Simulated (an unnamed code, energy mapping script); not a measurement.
**TiBr2 in the CdI2 structure: exchange couplings from total energies**

How strongly do the moments of TiBr2 in the CdI2 structure couple under HSE06? The plan is to run several orders and fit a Heisenberg model.

Program: the unnamed code. Level of theory: HSE06; plane waves, collinear spin, no spin–orbit coupling. Results are calculated unless marked as measured.

This is a report of a sequence of runs, with most program output left out.

## Step 1: Set-up

It takes space group P-3m1 (No. 164, trigonal). Conventional cell: a = 3.921 Å, b = 3.921 Å, c = 6.149 Å, α = 90.00°, β = 90.00°, γ = 120.00°. Nearest to Ti lie 6 Br at 2.72 Å. Br has 3 Ti at 2.72 Å nearest. CdI2 prototype, lattice guessed from radii. Farther neighbours and most contacts between anions are not listed.

This cell was built for the study (CdI2 prototype, lattice guessed from radii), not taken from an experiment; the compound need not form in this structure.

The cell was relaxed beforehand in the unnamed code under PBE with U = 2.4 eV on Ti d, ortho-atomic projectors, D3(BJ) dispersion, from parallel moments.

Exact exchange localises the open shell without a U to choose, and it is dear.

## Step 2: Order 1: parallel, cell A of 6 atoms

Each cell gets its own parallel run on the same mesh, so that most of the mesh error cancels in the differences.

File input.yaml:

```yaml
crystal:
  lattice:
    - [-3.920974148, 0.0, 0.0]
    - [0.0, 0.0, -6.148506263]
    - [0.0, -6.79132644, 0.0]
  atoms:
    - { symbol: Ti, position: [0.5, 0.0, 0.5], spin: 1.0 }
    - { symbol: Ti, position: [0.0, 0.0, 0.0], spin: 1.0 }
    - { symbol: Br, position: [0.500000001, 0.753848552, 0.166666666] }
    - { symbol: Br, position: [0.0, 0.753848552, 0.666666666] }
    - { symbol: Br, position: [0.0, 0.246151448, 0.333333334] }
    - { symbol: Br, position: [0.499999999, 0.246151448, 0.833333334] }
magnetization:
  spin_polarized: true
kpoints:
  mp_grid: { grid: [6, 4, 4] }
hamiltonian:
  xc: hse06
scf:
  occupations: { method: fermi_dirac, width: 0.05 }
output:
  eigenvalues: true
```

The run is started by

```bash
dft run input.yaml --threads 4 --pin off --max-ram 8192MiB --backend cpu --events-out ev --progress --plain --runs-dir out
```

Run time: 4.9 min. Hardware: 4 threads of Arm Neoverse V2, shared host; peak memory 6.1 GiB; 18 min of CPU time.

Spin moment in the sphere by atom:

```csv
atom,spin moment in the sphere (μB)
Ti1,1.64
Ti2,1.64
Br3,0.00
Br4,0.00
Br5,0.00
Br6,0.00
```

The run ends ferromagnetic.

## Step 3: Compensated +− start in cell A (6 atoms)

This order reverses 4 of the 6 neighbours at 3.92 Å and 0 of the 2 neighbours at 6.15 Å, counted for an average magnetic atom.

Changes to input.yaml since step 2:

```diff
@@ -7,3 +7,3 @@
     - { symbol: Ti, position: [0.5, 0.0, 0.5], spin: 1.0 }
-    - { symbol: Ti, position: [0.0, 0.0, 0.0], spin: 1.0 }
+    - { symbol: Ti, position: [0.0, 0.0, 0.0], spin: -1.0 }
     - { symbol: Br, position: [0.500000001, 0.753848552, 0.166666666] }
```

Wall time 3.6 min (4 threads); peak memory 6.1 GiB.

Spin moment in the sphere by atom:

```csv
atom,spin moment in the sphere (μB)
Ti1,1.61
Ti2,-1.61
Br3,0.00
Br4,0.00
Br5,0.00
Br6,0.00
```

The run ends antiferromagnetic, 24.95 meV a magnetic atom below the parallel order of its cell.

## Step 4: Order 3: parallel, cell B of 6 atoms

The parallel order again, as the reference for this cell.

This run holds the same structure in another cell (b 6.149 → 3.921 Å, c 6.791 → 12.297 Å, γ 90.0 → 120.0°).

File input.yaml:

```yaml
crystal:
  lattice:
    - [3.920974148, 0.0, 0.0]
    - [-1.960487074, 3.39566322, 0.0]
    - [0.0, 0.0, 12.297012526]
  atoms:
    - { symbol: Ti, position: [0.0, 0.0, 0.0], spin: 1.0 }
    - { symbol: Ti, position: [0.0, 0.0, 0.5], spin: 1.0 }
    - { symbol: Br, position: [0.333333333, 0.666666667, 0.123075724] }
    - { symbol: Br, position: [0.333333333, 0.666666667, 0.623075724] }
    - { symbol: Br, position: [0.666666667, 0.333333333, 0.376924276] }
    - { symbol: Br, position: [0.666666667, 0.333333333, 0.876924276] }
magnetization:
  spin_polarized: true
kpoints:
  mp_grid: { grid: [7, 7, 2] }
hamiltonian:
  xc: hse06
scf:
  occupations: { method: fermi_dirac, width: 0.05 }
output:
  eigenvalues: true
```

Run time: 2.1 min. Hardware: 4 threads; peak memory 3.4 GiB; 8 min of CPU time.

The run ends ferromagnetic. For each magnetic atom its energy differs from the parallel run of the first cell by -0.08 meV, an error that one common reference would have brought in.

## Step 5: Run 4 (compensated +−; cell B, 6 atoms)

This order reverses 0 of the 6 neighbours at 3.92 Å and 2 of the 2 neighbours at 6.15 Å, counted for an average magnetic atom.

Changes to input.yaml since step 4:

```diff
@@ -7,3 +7,3 @@
     - { symbol: Ti, position: [0.0, 0.0, 0.0], spin: 1.0 }
-    - { symbol: Ti, position: [0.0, 0.0, 0.5], spin: 1.0 }
+    - { symbol: Ti, position: [0.0, 0.0, 0.5], spin: -1.0 }
     - { symbol: Br, position: [0.333333333, 0.666666667, 0.123075724] }
```

Elapsed: 2.4 min, on 4 threads; peak memory 3.4 GiB; 8.9 min of CPU time.

The run ends antiferromagnetic, 0.08 meV a magnetic atom above the parallel order of its cell.

## Step 6: The fit

Each energy difference is a sum of couplings weighted by the pairs that the order reverses. A few near shells are fitted to the differences by least squares. Energies are those extrapolated to zero occupation width, not the free energies F.

The orders side by side; each is measured from the parallel order in the same cell and on the same mesh:

```csv
order,atoms,energy (meV a magnetic atom),moments (μB),moments kept as typed,"opposed neighbours at 3.92, 6.15 Å"
parallel in cell A,6,0.00,1.64,yes,"0, 0"
compensated +− in cell A,6,-24.95,1.61,yes,"4, 0"
parallel in cell B,6,0.00,1.64,yes,"0, 0"
compensated +− in cell B,6,0.08,1.64,yes,"0, 2"
```

Couplings from the energies, with E = −Σ J e·e over ordered pairs:

```csv
pair,distance (Å),neighbours,J (meV)
Ti–Ti,3.92,6,-3.12
Ti–Ti,6.15,2,0.0195
```

These orders cannot tell some unfitted shells from fitted ones: the value at 3.92 Å holds J(3.92) + J(6.79) + 2 J(7.29) and the value at 6.15 Å holds J(6.15) + 6 J(7.29); other unfitted shells add to the values wholly or in part. No temperature is drawn.

Limits of this fit: open shells started apart.

## Step 7: Beside the first set of runs

The first set of orders, under PBE+U (3 eV), took 2.3 min of CPU time summed over its finished orders (seed run apart), these 49 min.

```csv
quantity,this set,first set
"J at 3.92 Å, meV",-3.12,-2.27
"J at 6.15 Å, meV",0.0195,0.0163
```

The coupling that led in the first set goes from -2.27 to -3.12 meV.

## Step 8: Summary of results

| Property | Result |
| --- | --- |
| lowest order tried | compensated +− in cell A |
| largest fitted value (a combination of shells), Ti–Ti at 3.92 Å | -3.12 meV |

In words: Of the orders tried, TiBr2 in the CdI2 structure prefers the order “compensated +− in cell A” under HSE06, with 4 of 6 neighbours at 3.92 Å and 0 of 2 neighbours at 6.15 Å opposed. Orders that were not tried, spirals among them, may lie lower. The coupling at 3.92 Å is 1.4 times that of the first set, at 21 times the CPU time. The largest fitted value is -3.1 meV, at 3.92 Å. It is a combination of shells that these orders cannot split, so neither its size nor its sign can be laid on that pair alone. The orders also reverse pairs at 6.79 and 7.29 Å, which are not fitted, so the fitted values hold their part too. No fitted order reverses the pairs at 7.84 Å, so their coupling is unknown and is set to zero in the model. 2 energy differences fix 2 couplings with none to spare, so the fit tests nothing. In the fitted orders moments change by up to 1.8 % against the parallel run of the same cell, so their size stays put. With a near shell that the orders cannot separate, no temperature is given. The fit is in doubt: open shells started apart. The couplings are then rough, the small ones most of all. The cell was built from a prototype and relaxed; a distortion that needs a larger cell, or another structure that the compound may prefer, is not captured.

[Logs and program files are shortened in this print: banners, set-up blocks, solver, clock and traceback lines can be left out without a mark of their own.]

[Logs are printed without paths, hosts, clocks, repeated set-up lines and the standing remarks that a program may print on its own settings, such as how far it seeks lower states.]

[Hosts, paths, dates, database ids (printed as entryN), source tags and the programs' standing remarks are cut or masked in the printed files.]

[Where a cell is said to come from a database of computed structures, the database is the Materials Project.]
